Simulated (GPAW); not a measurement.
# Cl/Ir(111) in an electric field

Aim: the dipole that a field along the normal induces in Cl/Ir(111).

Method: GPAW, PAW setups; slab in vacuum, relaxation, in the first sound run; inputs show where later runs differ, in GPAW 26.7.0.

Report form: the programs' logs are mostly left out.

## (1) The structure

The cell holds 5 atoms: 4 Ir and 1 Cl. Cell: a = 2.715 Å, b = 2.715 Å, c = 26.811 Å, α = 90.0°, β = 90.0°, γ = 60.0°. Vacuum lies along c.

## (2) Relaxation

Forces are removed first; all later runs use this geometry. The lowest 2 atoms are held at bulk positions and keep their forces.

Contents of run.py:

```python
import json
import numpy as np
from ase import Atoms
from ase.constraints import FixAtoms
from ase.optimize import BFGS
from gpaw import GPAW, PW

slab = Atoms(
    ['Ir', 'Ir', 'Ir', 'Ir', 'Cl'],
    positions=[
        [0.00000, 0.00000, 9.00000],
        [1.35765, 0.78384, 11.21703],
        [2.71529, 1.56767, 13.43405],
        [0.00000, 0.00000, 15.65108],
        [1.35765, 0.00000, 17.81139]],
    cell=[[2.71529, 0.0, 0.0], [1.35765, 2.35151, 0.0], [0.0, 0.0, 26.81139]],
    pbc=[True, True, False])

slab.calc = GPAW(mode=PW(400), xc='PBE', kpts={'size': (13, 13, 1), 'gamma': True},
                 occupations={'name': 'fermi-dirac', 'width': 0.1}, nbands='160%',
                 convergence={'density': 1e-05}, maxiter=200,
                 poissonsolver={'dipolelayer': 'xy'},
                 symmetry={'tolerance': 1e-3, 'extra_ids': [1, 1, 0, 0, 0]}, txt='slab.txt')
result = {}
slab.set_constraint(FixAtoms([0, 1]))
path = []
opt = BFGS(slab, maxstep=0.2)
opt.attach(lambda: path.append((slab.get_potential_energy(), slab.positions.tolist(), slab.get_forces().tolist())))
result['relaxed'] = bool(opt.run(fmax=0.03, steps=40))
result['path'] = path
energy = slab.get_potential_energy()
fermi = slab.calc.get_fermi_level()
v = slab.calc.get_electrostatic_potential().mean((0, 1)) - fermi
n = slab.calc.get_pseudo_density().mean((0, 1))
L = slab.cell[2, 2]
z = np.arange(len(v)) * L / len(v)
low, high = slab.positions[:, 2].min(), slab.positions[:, 2].max()
below, above = np.interp([low - 6.8, high + 6.8], z, v)
slopes = [np.interp(x, z, np.gradient(v, z)) for x in (low - 6.8, high + 6.8)]
eps = np.array([[slab.calc.get_eigenvalues(k, s) for k in range(len(slab.calc.get_ibz_k_points()))]
                for s in range(slab.calc.get_number_of_spins())]) - fermi
top, bottom = eps[eps < 0].max(), eps[eps > 0].min()
dipole = slab.get_dipole_moment()[2]
print(f'energy {energy:.4f} eV, Fermi level {fermi:.4f} eV, dipole {dipole:.5f} e A')
print(f'potential 6.8 A off the faces, from the Fermi level: lower {below:.4f} eV, upper {above:.4f} eV')
print(f'slope of the potential there: lower {slopes[0]:.5f}, upper {slopes[1]:.5f} eV/A')
print(f'nearest levels on the mesh: {top:.4f} and {bottom:.4f} eV')
print('magnetic moment', round(slab.get_magnetic_moment(), 3))
result.update(energy=energy, fermi=fermi, dipole=dipole, below=below, above=above, slopes=slopes, edges=[top, bottom],
              z=z.tolist(), v=v.tolist(), n=n.tolist(), positions=slab.positions.tolist(),
              forces=slab.get_forces(apply_constraint=False).tolist(), moments=slab.get_magnetic_moments().tolist())
json.dump(result, open('result.json', 'w'))
```

Command:

```
$ OMP_NUM_THREADS=1 OPENBLAS_NUM_THREADS=1 python run.py
```

Elapsed: 37 min, on 1 thread of Arm Neoverse V1, shared host; peak memory 0.34 GiB.

This run has no spin polarisation, although Ir can carry a moment.

Step by step:

| step | energy less that of the first step (eV) | largest force (eV/Å) |
| --- | --- | --- |
| 1 | 0.0000 | 0.3280 |
| 2 | -0.0027 | 0.2673 |
| 3 | -0.0091 | 0.1960 |
| 4 | -0.0099 | 0.1605 |
| 5 | -0.0117 | 0.0433 |
| 6 | -0.0118 | 0.0375 |
| 7 | -0.0121 | 0.0677 |
| 8 | -0.0122 | 0.0430 |
| 9 | -0.0123 | 0.0170 |

The atoms that moved most (Å):

| atom | dx | dy | dz | length |
| --- | --- | --- | --- | --- |
| Cl5 | 0.000 | 0.009 | 0.040 | 0.041 |
| Ir4 | 0.000 | -0.040 | -0.007 | 0.040 |
| Ir3 | 0.000 | 0.034 | 0.009 | 0.035 |

The relaxed structure:

```xyz
5
Lattice="2.7153 0.0000 0.0000 1.3576 2.3515 0.0000 0.0000 0.0000 26.8114" Properties=species:S:1:pos:R:3
Ir    0.0000    0.0000    9.0000
Ir    1.3576    0.7838   11.2170
Ir    2.7153    1.6014   13.4427
Ir    0.0000   -0.0397   15.6440
Cl    1.3577    0.0087   17.8510
```

Numbers from this step:

* dipole along the normal: 0.01209 e·Å
* levels nearest the Fermi level on the mesh: -0.009089, 0.01701 eV from the Fermi level
* upper work function: 5.205 eV
* lower work function: 5.540 eV

The electrostatic potential energy of an electron (without an applied field's), less the Fermi level, planar mean oscillates, so the rows of the table below give means over windows of 2.25 Å about each position, cut where the curve ends. Its maxima inside the range that stand out by 2 % of the span (Å: eV): 10.1: -1.75, 12.3: -1.96, 14.6: -2.13, 16.8: -0.170. Its minima: 9.0: -30.9, 11.3: -31.3, 13.4: -31.4, 15.7: -31.1, 17.8: -26.6.

Electrostatic potential energy of an electron (without an applied field's), less the Fermi level, planar mean against z; means over each step:

z (Å), electrostatic potential energy of an electron (without an applied field's), less the Fermi level, planar mean (eV) and a bar from the least value:
```
     1.12        5.5 ##############################
     3.38        5.5 ##############################
     5.62        5.5 ##############################
     7.88       -4.5 ###############
    10.12      -14.9 
    12.38      -15.1 
    14.62      -15.3 
    16.88      -12.0 #####
    19.12        0.5 #######################
    21.38        5.2 ##############################
    23.62        5.2 ##############################
    25.88        5.2 ##############################
```

The pseudo valence density, planar mean oscillates, so the rows of the table below give means over windows of 2.14 Å about each position, cut where the curve ends. Its maxima inside the range that stand out by 2 % of the span (Å: e/Å³): 9.0: 2.28, 11.2: 2.25, 13.5: 2.24, 15.7: 2.29, 17.6: 0.727. Its minima: 10.1: 0.384, 12.2: 0.389, 14.6: 0.391, 16.7: 0.282.

Table of pseudo valence density, planar mean by z; means over each step:

z (Å), pseudo valence density, planar mean (e/Å³) and a bar:
```
     3.21       0.00 
     5.35       0.00 
     7.49       0.19 #####
     9.63       1.06 ##############################
    11.77       1.06 ##############################
    13.91       1.08 ##############################
    16.05       1.04 #############################
    18.19       0.47 #############
    20.33       0.01 
    22.47       0.00
```

The relaxation lowered the energy of the cell by 0.0123 eV (energies extrapolated to zero smearing; the optimiser's log prints free energies). The largest force left on a free atom is 0.017 eV/Å.

## (3) Plane waves, PBE

The work function is the vacuum plateau of the electrostatic potential less the Fermi level; a dipole layer lets the two faces have plateaus of their own.

This step: GPAW, PAW setups; slab in vacuum (GPAW 26.7.0).

Changes to run.py since step 2:

```diff
@@ -3,4 +3,2 @@
 from ase import Atoms
-from ase.constraints import FixAtoms
-from ase.optimize import BFGS
 from gpaw import GPAW, PW
@@ -12,5 +10,5 @@
         [1.35765, 0.78384, 11.21703],
-        [2.71529, 1.56767, 13.43405],
-        [0.00000, 0.00000, 15.65108],
-        [1.35765, 0.00000, 17.81139]],
+        [2.71529, 1.60135, 13.44267],
+        [-0.00000, -0.03974, 15.64401],
+        [1.35765, 0.00870, 17.85099]],
     cell=[[2.71529, 0.0, 0.0], [1.35765, 2.35151, 0.0], [0.0, 0.0, 26.81139]],
@@ -22,10 +20,4 @@
                  poissonsolver={'dipolelayer': 'xy'},
-                 symmetry={'tolerance': 1e-3, 'extra_ids': [1, 1, 0, 0, 0]}, txt='slab.txt')
+                 symmetry={'tolerance': 1e-3}, txt='slab.txt')
 result = {}
-slab.set_constraint(FixAtoms([0, 1]))
-path = []
-opt = BFGS(slab, maxstep=0.2)
-opt.attach(lambda: path.append((slab.get_potential_energy(), slab.positions.tolist(), slab.get_forces().tolist())))
-result['relaxed'] = bool(opt.run(fmax=0.03, steps=40))
-result['path'] = path
 energy = slab.get_potential_energy()
```

Wall time 5.2 min (1 thread); peak memory 0.33 GiB.

Numbers from this step:

- dipole along the normal: 0.01203 e·Å
- levels nearest the Fermi level on the mesh: -0.009013, 0.01691 eV from the Fermi level

The electrostatic potential energy of an electron (without an applied field's), less the Fermi level, planar mean oscillates, so the rows of the table below give means over windows of 2.25 Å about each position, cut where the curve ends. Its maxima inside the range that stand out by 2 % of the span (Å: eV): 10.1: -1.75, 12.3: -1.96, 14.6: -2.13, 16.8: -0.170. Its minima: 9.0: -30.9, 11.3: -31.3, 13.4: -31.4, 15.7: -31.1, 17.8: -26.6.

Electrostatic potential energy of an electron (without an applied field's), less the Fermi level, planar mean against z; means over each step:

z (Å), electrostatic potential energy of an electron (without an applied field's), less the Fermi level, planar mean (eV) and a bar from the least value:
```
     1.12        5.5 ##############################
     3.38        5.5 ##############################
     5.62        5.5 ##############################
     7.88       -4.5 ###############
    10.12      -14.9 
    12.38      -15.1 
    14.62      -15.3 
    16.88      -12.0 #####
    19.12        0.5 #######################
    21.38        5.2 ##############################
    23.62        5.2 ##############################
    25.88        5.2 ##############################
```

The pseudo valence density, planar mean oscillates, so the rows of the table below give means over windows of 2.14 Å about each position, cut where the curve ends. Its maxima inside the range that stand out by 2 % of the span (Å: e/Å³): 9.0: 2.28, 11.2: 2.25, 13.5: 2.24, 15.7: 2.29, 17.6: 0.727. Its minima: 10.1: 0.384, 12.2: 0.389, 14.6: 0.391, 16.7: 0.282.

Pseudo valence density, planar mean against z; means over each step:

z (Å), pseudo valence density, planar mean (e/Å³) and a bar:
```
     3.21       0.00 
     5.35       0.00 
     7.49       0.19 #####
     9.63       1.06 ##############################
    11.77       1.06 ##############################
    13.91       1.08 ##############################
    16.05       1.04 #############################
    18.19       0.47 #############
    20.33       0.01 
    22.47       0.00
```

Force by atom:

| atom | x (eV/Å) | y (eV/Å) | z (eV/Å) | size |
| --- | --- | --- | --- | --- |
| Ir1 | 0.000 | -0.039 | 0.165 | 0.170 |
| Ir2 | 0.000 | 0.046 | -0.164 | 0.170 |
| Ir3 | 0.000 | -0.012 | -0.008 | 0.014 |
| Ir4 | 0.000 | 0.005 | -0.010 | 0.011 |
| Cl5 | 0.000 | -0.001 | 0.017 | 0.017 |

The potential is flat to 1.3e-4 eV/Å where it is read, so the vacuum is wide enough.

## (4) In a field

A uniform field along the normal polarises the slab; the atoms stay fixed, so this is the electronic response alone.

Changes to run.py since step 3:

```diff
@@ -4,2 +4,3 @@
 from gpaw import GPAW, PW
+from gpaw.external import ConstantElectricField
 
@@ -20,2 +21,3 @@
                  poissonsolver={'dipolelayer': 'xy'},
+                 external=ConstantElectricField(-0.2, [0, 0, 1]),
                  symmetry={'tolerance': 1e-3}, txt='slab.txt')
```

Run time: 8.2 min. Hardware: 1 thread; peak memory 0.5 GiB.

This step gave:

| Quantity | Value |
| --- | --- |
| dipole along the normal | -0.06928 e·Å |
| levels nearest the Fermi level on the mesh | -0.01036, 0.01863 eV from the Fermi level |
| potential below the slab, the applied field's own ramp left out | 4.332 eV from the Fermi level |
| potential above the slab, the applied field's own ramp left out | 6.296 eV from the Fermi level |

The electrostatic potential energy of an electron (without an applied field's), less the Fermi level, planar mean oscillates, so the rows of the table below give means over windows of 2.25 Å about each position, cut where the curve ends. Its maxima inside the range that stand out by 2 % of the span (Å: eV): 10.1: -2.42, 12.3: -2.17, 14.6: -1.89, 16.8: 0.512. Its minima: 9.0: -31.8, 11.3: -31.7, 13.4: -31.4, 15.7: -30.6, 17.8: -25.7.

Electrostatic potential energy of an electron (without an applied field's), less the Fermi level, planar mean against z; means over each step:

| z (Å) | electrostatic potential energy of an electron (without an applied field's), less the Fermi level, planar mean (eV) |
| --- | --- |
| 1.12 | 4.41 |
| 3.38 | 4.33 |
| 5.62 | 4.31 |
| 7.88 | -5.60 |
| 10.12 | -15.6 |
| 12.38 | -15.3 |
| 14.62 | -15.0 |
| 16.88 | -11.3 |
| 19.12 | 1.52 |
| 21.38 | 6.29 |
| 23.62 | 6.30 |
| 25.88 | 6.25 |

Force by atom:

| atom | x (eV/Å) | y (eV/Å) | z (eV/Å) | size |
| --- | --- | --- | --- | --- |
| Ir1 | 0.000 | -0.039 | 0.167 | 0.172 |
| Ir2 | 0.000 | 0.047 | -0.164 | 0.171 |
| Ir3 | 0.000 | -0.012 | -0.013 | 0.017 |
| Ir4 | 0.000 | 0.005 | -0.024 | 0.024 |
| Cl5 | 0.000 | -0.001 | 0.032 | 0.032 |

The dipole is now -0.0693 e Å, against 0.012 in the run without a field.

## (5) Field on

Changes to run.py since step 4:

```diff
@@ -21,3 +21,3 @@
                  poissonsolver={'dipolelayer': 'xy'},
-                 external=ConstantElectricField(-0.2, [0, 0, 1]),
+                 external=ConstantElectricField(-0.1, [0, 0, 1]),
                  symmetry={'tolerance': 1e-3}, txt='slab.txt')
```

It took 10 min on 1 thread; peak memory 0.5 GiB.

This step gave:

```
dipole along the normal                                         : -0.02873 e·Å
levels nearest the Fermi level on the mesh                      : -0.009706, 0.01780 eV from the Fermi level
potential below the slab, the applied field's own ramp left out : 4.935 eV from the Fermi level
potential above the slab, the applied field's own ramp left out : 5.749 eV from the Fermi level
```

The electrostatic potential energy of an electron (without an applied field's), less the Fermi level, planar mean oscillates, so the rows of the table below give means over windows of 2.25 Å about each position, cut where the curve ends. Its maxima inside the range that stand out by 2 % of the span (Å: eV): 10.1: -2.09, 12.3: -2.06, 14.6: -2.01, 16.8: 0.171. Its minima: 9.0: -31.3, 11.3: -31.5, 13.4: -31.4, 15.7: -30.9, 17.8: -26.1.

Electrostatic potential energy of an electron (without an applied field's), less the Fermi level, planar mean against z; means over each step:

| z (Å) | electrostatic potential energy of an electron (without an applied field's), less the Fermi level, planar mean (eV) |
| --- | --- |
| 1.12 | 4.97 |
| 3.38 | 4.94 |
| 5.62 | 4.91 |
| 7.88 | -5.07 |
| 10.12 | -15.3 |
| 12.38 | -15.2 |
| 14.62 | -15.1 |
| 16.88 | -11.7 |
| 19.12 | 1.00 |
| 21.38 | 5.75 |
| 23.62 | 5.75 |
| 25.88 | 5.73 |

Force by atom:

| atom | x (eV/Å) | y (eV/Å) | z (eV/Å) | size |
| --- | --- | --- | --- | --- |
| Ir1 | 0.000 | -0.039 | 0.167 | 0.171 |
| Ir2 | 0.000 | 0.047 | -0.164 | 0.170 |
| Ir3 | 0.000 | -0.011 | -0.010 | 0.016 |
| Ir4 | 0.000 | 0.005 | -0.017 | 0.018 |
| Cl5 | 0.000 | -0.001 | 0.024 | 0.024 |

The dipole is now -0.0287 e Å, against 0.012 in the run without a field.

## (6) In a field

Changes to run.py since step 5:

```diff
@@ -21,3 +21,3 @@
                  poissonsolver={'dipolelayer': 'xy'},
-                 external=ConstantElectricField(-0.1, [0, 0, 1]),
+                 external=ConstantElectricField(-0.05, [0, 0, 1]),
                  symmetry={'tolerance': 1e-3}, txt='slab.txt')
```

It took 9.2 min on 1 thread; peak memory 0.5 GiB.

The electrostatic potential energy of an electron (without an applied field's), less the Fermi level, planar mean oscillates, so the rows of the table below give means over windows of 2.25 Å about each position, cut where the curve ends. Its maxima inside the range that stand out by 2 % of the span (Å: eV): 10.1: -1.92, 12.3: -2.01, 14.6: -2.07, 16.8: 7.4e-4. Its minima: 9.0: -31.1, 11.3: -31.4, 13.4: -31.4, 15.7: -31.0, 17.8: -26.3.

Table of electrostatic potential energy of an electron (without an applied field's), less the Fermi level, planar mean by z; means over each step:

| z (Å) | electrostatic potential energy of an electron (without an applied field's), less the Fermi level, planar mean (eV) |
| --- | --- |
| 1.12 | 5.25 |
| 3.38 | 5.24 |
| 5.62 | 5.21 |
| 7.88 | -4.80 |
| 10.12 | -15.1 |
| 12.38 | -15.1 |
| 14.62 | -15.2 |
| 16.88 | -11.9 |
| 19.12 | 0.743 |
| 21.38 | 5.47 |
| 23.62 | 5.48 |
| 25.88 | 5.47 |

## (7) Field on

Changes to run.py since step 6:

```diff
@@ -21,3 +21,3 @@
                  poissonsolver={'dipolelayer': 'xy'},
-                 external=ConstantElectricField(-0.05, [0, 0, 1]),
+                 external=ConstantElectricField(0.05, [0, 0, 1]),
                  symmetry={'tolerance': 1e-3}, txt='slab.txt')
```

Elapsed: 9.2 min, on 1 thread; peak memory 0.5 GiB.

[end of part 1 of 2]

[Logs are printed without paths, hosts, clocks, repeated set-up lines and the standing remarks that a program may print on its own settings, such as how far it seeks lower states.]

[Hosts, paths, dates, database ids (printed as entryN), source tags and the programs' standing remarks are cut or masked in the printed files.]
